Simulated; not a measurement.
# SiTe2 (model cell, started as fluorite): a soft mode frozen in, part 3 of 3

Aim: this structure of SiTe2 (model cell, started as fluorite) is to be tested for unstable modes, and one is followed downhill.

DFT PBEsol, scalar-relativistic, plane waves, PAW.

So far. Step 4 (The mode frozen in, largest atomic shift 0.45 Å): The run ends at a pressure of -0.31 GPa, with forces up to 0.25 eV/Å. Step 5 (Energy along the mode, all amplitudes (two of the runs …): The lowest of the steps tried is at 0.45 Å, 114 meV/atom below the parent; the bottom of the well need not coincide with a step.

The structure was built from a prototype and need not be the compound's stable phase.

## 7. The new phase in its own primitive cell

The relaxed structure is symmetrised, reduced to its primitive cell and relaxed tightly, as its phonons need.

input.yaml reads:

```yaml
crystal:
  lattice:
    - [3.9327580543, 0.0, 0.0]
    - [0.0, 3.9327580543, 0.0]
    - [0.0, 0.0, 11.7161611788]
  atoms:
    - { symbol: Si, position: [0.5, 0.5, 0.5] }
    - { symbol: Si, position: [0.0, 0.0, 0.0] }
    - { symbol: Te, position: [0.0, 0.5, 0.861463876] }
    - { symbol: Te, position: [0.5, 0.0, 0.138536124] }
    - { symbol: Te, position: [0.0, 0.5, 0.361463876] }
    - { symbol: Te, position: [0.5, 0.0, 0.638536124] }
kpoints:
  mp_grid: { grid: [8, 8, 4] }
hamiltonian:
  xc: pbesol
scf:
  occupations: { method: methfessel_paxton, width: 0.15 }
output:
  forces: true
  stress: true
  eigenvalues: true
relax:
  adjacent_minimum: "off"
  f_tol: 0.001
  max_steps: 60
  cell: { stress_tol: 0.01 }
```

Launch:

```console
> dft run input.yaml --threads 4 --pin off --max-ram 7168MiB --backend cpu --events-out ev --progress --plain --runs-dir out
```

Numbers of over 12 decimals in the logs are rounded to 6 here.

What it wrote:

```text
[...]
Crystal: 6 atoms, lattice volume = 181.209 Å³
Basis set: ecut = 420 eV, 3591 PW (Γ), exchange–correlation on 54×54×160 points (8 copies of the dense FFT grid, shifted against one another)
Bands: 44, of which v1, the nominal top of the filled ones, is band 36 counted from 1 (35 counted from 0)
Symmetry: 16 space group operations
[...]
k-points: 45 of 256
[...]
cell:  # Å, volume = 181.2791 Å³
    - [3.926971, 0, 0.0]
    - [0, 3.926971, 0.0]
    - [0.0, 0.0, 11.755263]
  atoms:
    - { symbol: Si, position: [0.5, 0.5, 0.5] }
    - { symbol: Si, position: [0, 0, 0] }
    - { symbol: Te, position: [0, 0.5, 0.861708] }
    - { symbol: Te, position: [0.5, 0, 0.138292] }
    - { symbol: Te, position: [0, 0.5, 0.361708] }
    - { symbol: Te, position: [0.5, 0, 0.638292] }
[key lines of the parts left out:]
SCF converged after 5 iterations
Free energy (F): -28848.752614 eV
Fermi energy:    7.958508 eV
P = ⅓ Tr σ = 0.0000 GPa (0.000 kbar)
```

The job ended after 33 s (4 threads of Arm Neoverse V2, shared host; peak memory 0.68 GiB; 2.1 min of CPU time).

Relaxation path:

| step | energy less that of the first step (eV) | largest force component (eV/Å) | pressure (GPa) | volume (Å³) |
| --- | --- | --- | --- | --- |
| 1 | 0.0000 | 0.0118 | -0.01 | 181.21 |
| 2 | 0.0003 | 0.0426 | 0.03 | 180.49 |
| 3 | -0.0002 | 0.0025 | -0.01 | 181.12 |
| 4 | -0.0002 | 0.0002 | 0.00 | 181.23 |
| 5 | -0.0002 | 0.0000 | 0.00 | 181.28 |
| 6* | -0.0003 | 0.0000 | 0.00 | 181.28 |

Relaxation steps marked * repeat the geometry before them on a plane-wave basis chosen anew for their cell, so energy and pressure can jump there. Relaxation step 2 was tried and not accepted.

The run keeps the 16 symmetry operations that it works with, so distortions that break them were not tested.

| conventional cell, symmetrised | before | after | change |
| --- | --- | --- | --- |
| a (Å) | 3.933 | 3.927 | -0.1 % |
| b (Å) | 3.933 | 3.927 | -0.1 % |
| c (Å) | 11.716 | 11.755 | +0.3 % |
| volume (Å³/atom) | 30.20 | 30.21 | +0.0 % |

Final coordinates:

```cif
data_structure
_symmetry_space_group_name_H-M 'P 1'
_symmetry_Int_Tables_number 1
_cell_length_a 3.9270
_cell_length_b 3.9270
_cell_length_c 11.7553
_cell_angle_alpha 90.000
_cell_angle_beta 90.000
_cell_angle_gamma 90.000
_cell_volume 181.28
loop_
_atom_site_label
_atom_site_type_symbol
_atom_site_fract_x
_atom_site_fract_y
_atom_site_fract_z
_atom_site_occupancy
Si1 Si 0.50000 0.50000 0.50000 1
Si2 Si 0.00000 0.00000 0.00000 1
Te3 Te 0.00000 0.50000 0.86171 1
Te4 Te 0.50000 0.00000 0.13829 1
Te5 Te 0.00000 0.50000 0.36171 1
Te6 Te 0.50000 0.00000 0.63829 1
```

This step gave:

```yaml
pressure: 2.80e-5 GPa
volume_per_atom: 30.21 Å³
```

The largest force component left is 0.042 meV/Å and the pressure is 0.000 GPa, within the tolerances set. The cell now holds 30.21 Å³/atom.

## 8. Modes of the new phase, k-mesh 8×8×4

A relaxed structure may still be a saddle point, so its zone-centre modes are computed. No field response is asked, since the mesh shows no gap.

input.yaml, the sections that differ from step 7:

```yaml
crystal:
  lattice:
    - [3.9269709502, 0.0, 0.0]
    - [0.0, 3.9269709502, 0.0]
    - [0.0, 0.0, 11.7552634133]
  atoms:
    - { symbol: Si, position: [0.5, 0.5, 0.5] }
    - { symbol: Si, position: [0.0, 0.0, 0.0] }
    - { symbol: Te, position: [0.0, 0.5, 0.8617082734] }
    - { symbol: Te, position: [0.5, 0.0, 0.1382917266] }
    - { symbol: Te, position: [0.0, 0.5, 0.3617082734] }
    - { symbol: Te, position: [0.5, 0.0, 0.6382917266] }
output:
  eigenvalues: true
phonons:
  method: dfpt
# kpoints, hamiltonian, scf: as in step 7
# relax: removed
```

What it wrote:

```text
zone centre: on kpoints.mp_grid the ground state, and the responses unless they are solved on pairs of k-points, stand on 75 of the mesh's 256 k-points, reduced under 4 symmetry operations, with k and −k counted as one. Each operation leaves every solved displacement unchanged or reverses it
[...]
Crystal: 6 atoms, lattice volume = 181.279 Å³
Basis set: ecut = 420 eV, 3591 PW (Γ), exchange–correlation on 60×60×160 points (8 copies of the dense FFT grid, shifted against one another)
Bands: 44, of which v1, the nominal top of the filled ones, is band 36 counted from 1 (35 counted from 0)
Symmetry: 16 space group operations
k-points: 75 of 256 (irreducible under 4 space group operations, time reversal used)
[...]
SCF iter   1: F=—  HF=-28848.761609 eV  |F-HF|=—  |Δ(HF+E_count)|=         —  Δρ=3.07e-3  dr2=3.87e-2  ethr=1.77e-3  ⟨swp⟩=7.4  Hψ=13813  notcnv=0
[...]
SCF iter  11: F=-28848.752614 eV  HF=-28848.752614 eV  |F-HF|=3.64e-12  |Δ(HF+E_count)|=  2.18e-11  S|Δr|=    0.00e0  Δρ=1.96e-8  dr2=9.32e-13  ethr=1.00e-12  ⟨swp⟩=11.8  Hψ=16695  notcnv=0
SCF 1 converged in 11 iterations: F = -28848.752614 eV  dr2 = 9.32e-13
[...]
DFPT response loops at Γ: preconditioner auto → Kerker (q_TF=auto, 2.339 Å⁻¹) (partly filled bands, converged f_vac=0.006); β = 1.00, the filter's whole step (`scf.mixing.beta` (0.50) is not read by the response loops under this deck's `scf.mixing.preconditioner`; to damp them name `kerker` or `kerker_dos`, under which they read `scf.mixing.beta`, and type it under 1.00, their step now; both keys bind the ground state too); Broyden in place of MSR1
SCF converged after 11 iterations
[...]
Free energy (F): -28848.752614 eV
[...]
Internal energy: -28848.755031 eV  (E = F + TS)
E sigma→0 (E₀):  -28848.753218 eV
Entropy (-TS):   0.002417 eV (0.403 meV/atom)
Fermi energy:    7.958508 eV
[...]
--- Band table (eV; the first three rows and the last of 75) ---
  k-point 0: bands = [... 32 lower, 6.7306, 6.7395, 7.7678, 7.7678, 7.8453, 8.4335, 8.5274, 8.7973, ... 4 higher]
  k-point 1: bands = [... 32 lower, 6.8196, 6.8196, 7.6537, 7.6537, 8.0205, 8.4409, 8.5392, 8.7848, ... 4 higher]
  k-point 2: bands = [... 32 lower, 6.9357, 6.9357, 7.5143, 7.5143, 8.2485, 8.2485, 8.7079, 8.7079, ... 4 higher]
  k-point 74: bands = [... 32 lower, 4.6320, 4.6320, 5.3522, 5.3522, 8.6207, 8.6207, 9.5773, 9.5773, ... 4 higher]
--- Phonons (Γ-DFPT): 5 representative perturbations + reference, on 75 of 256 k-points (Σ response iterations 16) ---
  k mesh reduced under 4 symmetry operations, with k and −k counted as one. Each operation leaves every solved displacement unchanged or reverses it
  ASR residual: 1.551e-5 → 0.000e0 eV/Å²; symmetrization residual: 2.935e-6 eV/Å²
  ASR residual per site (eV/Å²): 3.30e-6 3.30e-6 1.55e-5 1.55e-5 1.55e-5 1.55e-5
  Γ frequencies (cm⁻¹): 0.00 0.00 0.00 33.46 33.46 40.05 40.05 41.47 61.78 61.78 143.77 148.03 267.19 267.19 273.68 273.68 406.74 421.62
  non-analytic LO–TO correction: not included (Born effective charges unavailable; polar crystals: no LO–TO splitting at Γ)
```

It took 95 s on 4 threads; peak memory 2.2 GiB.

Numbers from this step:

| Property | Result |
| --- | --- |
| sum-rule residual before enforcement | 1.55e-5 eV/Å² |
| point group | 4/mmm |
| highest optical mode at the zone centre (no LO-TO term) | 421.6 cm⁻¹ |
| lowest optical zone-centre mode | 33.46 cm⁻¹ |

Patterns of degenerate modes are one choice out of their space. The modes at Γ (shares of kinetic energy by element, %):

| mode | frequency (cm⁻¹) | symmetry | Si % | Te % |
| --- | --- | --- | --- | --- |
| 1 | 0.0 | acoustic | 10 | 90 |
| 2 | 0.0 | acoustic | 10 | 90 |
| 3 | 0.0 | acoustic | 10 | 90 |
| 4 | 33.5 | Eg | 9 | 91 |
| 5 | 33.5 | Eg | 9 | 91 |
| 6 | 40.0 | Eu | 6 | 94 |
| 7 | 40.0 | Eu | 6 | 94 |
| 8 | 41.5 | B1g | 9 | 91 |
| 9 | 61.8 | Eg | 8 | 92 |
| 10 | 61.8 | Eg | 8 | 92 |
| 11 | 143.8 | A1g | 0 | 100 |
| 12 | 148.0 | B2u | 0 | 100 |
| 13 | 267.2 | Eu | 84 | 16 |
| 14 | 267.2 | Eu | 84 | 16 |
| 15 | 273.7 | Eg | 83 | 17 |
| 16 | 273.7 | Eg | 83 | 17 |
| 17 | 406.7 | B1g | 91 | 9 |
| 18 | 421.6 | A2u | 90 | 10 |

Displacements in mode 5 (33.5 cm⁻¹), the largest set to 1:
```
Si1 -0.13 -0.86  0.00
Si2  0.13  0.86  0.00
Te3  0.15  0.76  0.00
Te4  0.11  1.00  0.00
Te5 -0.11 -1.00  0.00
Te6 -0.15 -0.76  0.00
```

Displacements in mode 11 (143.8 cm⁻¹), the largest set to 1:
```
Si1  0.00  0.00  0.00
Si2  0.00  0.00  0.00
Te3  0.00  0.00  1.00
Te4  0.00  0.00 -1.00
Te5  0.00  0.00  1.00
Te6  0.00  0.00 -1.00
```

Before it was imposed, the acoustic sum rule was missed by 1.6e-5 eV/Å². Small misses are needed for a sound result but don't prove that mesh and cutoff are converged. The lowest optical mode is real, 33.5 cm⁻¹.

## 9. What came out

* unstable mode of the parent: q = (0, -0.5, -0.5), 85i cm⁻¹
* depth at the lowest point sampled: 114 meV/atom
* largest atomic shift at that point: 0.45 Å
* space group reached (within 0.01 Å): P4_2/nmc
* energy gained over the parent (first relaxation, on the mesh of the frozen mode): 342 meV/atom
* volume per atom, phase reached: 30.2 Å³
* lowest optical zone-centre mode, phase reached: 33.5 cm⁻¹
* highest optical mode at the zone centre (no LO-TO term), phase reached: 422 cm⁻¹

What this shows: Along this mode the structure falls into P4_2/nmc, 342 meV/atom below the parent. At the parent's cell the well is 113.5 meV/atom deep on the steps tried, with its lowest point at a shift of 0.45 Å. Relaxing atoms and cell changes the gain by +228.63 meV/atom against the lowest step (energies at zero smearing). Most of the total comes from this relaxation. The new phase has no imaginary mode at the zone centre of its cell; other wavevectors were not checked. Of the 2 patterns followed to their end from this parent, this one reaches the lowest energy. Each path keeps the symmetry of its pattern, so a lower phase may lie along a pattern not tried. With no gap, or one that is small against the smearing, the frequencies hang on the k mesh and the smearing, most of all near Kohn anomalies. The volume moved by more than a tenth on the k mesh of the start, so the energy gain is rough. A semilocal functional can close a gap that the real compound would have, so the metallic treatment may be an artefact of the level. Spin-orbit coupling is left out, which can matter for the heavy elements here. The starting cell was built on a prototype and not taken from a measurement, so the phase need not exist.

[Logs are printed without paths, hosts, clocks, repeated set-up lines and the standing remarks that a program may print on its own settings, such as how far it seeks lower states.]

[Hosts, paths, dates, database ids (printed as entryN), source tags and the programs' standing remarks are cut or masked in the printed files.]
